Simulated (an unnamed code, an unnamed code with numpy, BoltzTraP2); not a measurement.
## Sr2TeO (invented, started as CuAu-ordered zincblende): Seebeck coefficient, 900 K against p-type doping, fitted and tested on a withheld row

System: Sr2TeO (invented, started as CuAu-ordered zincblende), 1 O, 1 Te and 2 Sr in the cell, space group P4/mmm. Cell as run: a = 5.033, b = 5.033, c = 4.589 Å, angles 90.0, 90.0, 90.0°, 4 atoms. From the study “Sr2TeO (invented, started as CuAu-ordered zincblende): band edges, effective masses and transport”.

Method: DFT PBE, scalar-relativistic, plane waves, PAW (unnamed code). Settings shared by all rows: cutoff 420 eV. At 300 K and 1e18 cm⁻³ the holes give a Lorenz number of 2.52e-8 V²/K², against 1.86e-8 for one parabolic band: non-parabolic or further bands raise it, and so does an edge that the interpolation resolves poorly, so the value is rough. Semilocal functionals usually give gaps that are too small, and light masses that are too light along with them. Spin–orbit coupling is left out, which can shift and split bands of the heavier elements. The structure was built on a prototype and is not known to exist; its stability against other structures was not tested.

Boltzmann transport in rigid bands with a constant relaxation time, without phonon drag. Mean of the diagonal.

Computed values, one withheld:

```tsv
p-type doping (cm⁻³)	Seebeck coefficient, 900 K (μV/K)
1.000e17	253.3
1.000e18	799.6
3.000e18	737.6
1.000e19	637.8
3.000e19	543.6
1.000e20	?
3.000e20	347.2
1.000e21	247.5
```

Q: Fit the rows given and predict the Seebeck coefficient, 900 K at p-type doping = 1.000e20 cm⁻³.

**Law.** For a non-degenerate semiconductor the Seebeck coefficient moves by (k/e) ln 10 = 198 μV/K for each decade of carriers, a straight line in log10 n. Only rows with |S| over 200 μV/K (a picked bound, near the onset of degeneracy) and past any maximum of |S| are used. In symbols, S = c0 + c1 log10 n, with Seebeck coefficient, 900 K in μV/K.

**Fit.** Least squares on 5 rows: the means are 19.6862 for log10 n and 502.74 for the value; the sums about the means are Sxx = 4.32823 and Sxy = -843.554. So c1 = Sxy/Sxx = -194.896 and c0 = 502.74 − c1 × 19.6862 = 4339.49.

```tsv
p-type doping (cm⁻³)	log10 n	computed	fit	computed − fit
3.000e18	18.477	737.6	738.40	-0.80
1.000e19	19	637.8	636.47	1.33
3.000e19	19.477	543.6	543.50	0.10
3.000e20	20.477	347.2	348.60	-1.40
1.000e21	21	247.5	246.67	0.83
```

The slope is -195 μV/K a decade, 98 % of the non-degenerate 198.

**Prediction.** At p-type doping = 1.000e20 cm⁻³, log10 n = 20, so the law predicts 441.57 μV/K. The computed value is 440.4 μV/K, 1.17 below the prediction (0.3 % of it). The row lies between fitted rows, so this is an interpolation. The miss is about equal to the rms residual of the fit, 1.01.

Measured cost of this study's runs, whether or not they are used above (unnamed code, PBE, Sr2TeO, 4 atoms, cutoff 420 eV), all on 2 threads of Intel Xeon Platinum 8259CL at 2.50GHz (Skylake/Cascade Lake), shared host:

| run | k-mesh | dense mesh | runs | wall time |
| --- | --- | --- | --- | --- |
| SCF | 4×4×4 | – | 1 | 7.5 s |
| cell relaxation | 4×4×4 | – | 1 | 64 s |
| cell relaxation | 6×6×6 | – | 2 | 26 to 27 s each |
| SCF, dense-mesh levels and bands, from a saved state | 6×6×6 | 12×12×12 | 1 | 32 s |
| SCF and states at listed k-points, from a saved state | 6×6×6 | – | 1 | 25 s |

[Launcher and loader lines and one remark on files are left out of these logs.]

[Logs are printed without paths, hosts, clocks, repeated set-up lines and the standing remarks that a program may print on its own settings, such as how far it seeks lower states.]

[Hosts, paths, dates, database ids (printed as entryN), source tags and the programs' standing remarks are cut or masked in the printed files.]
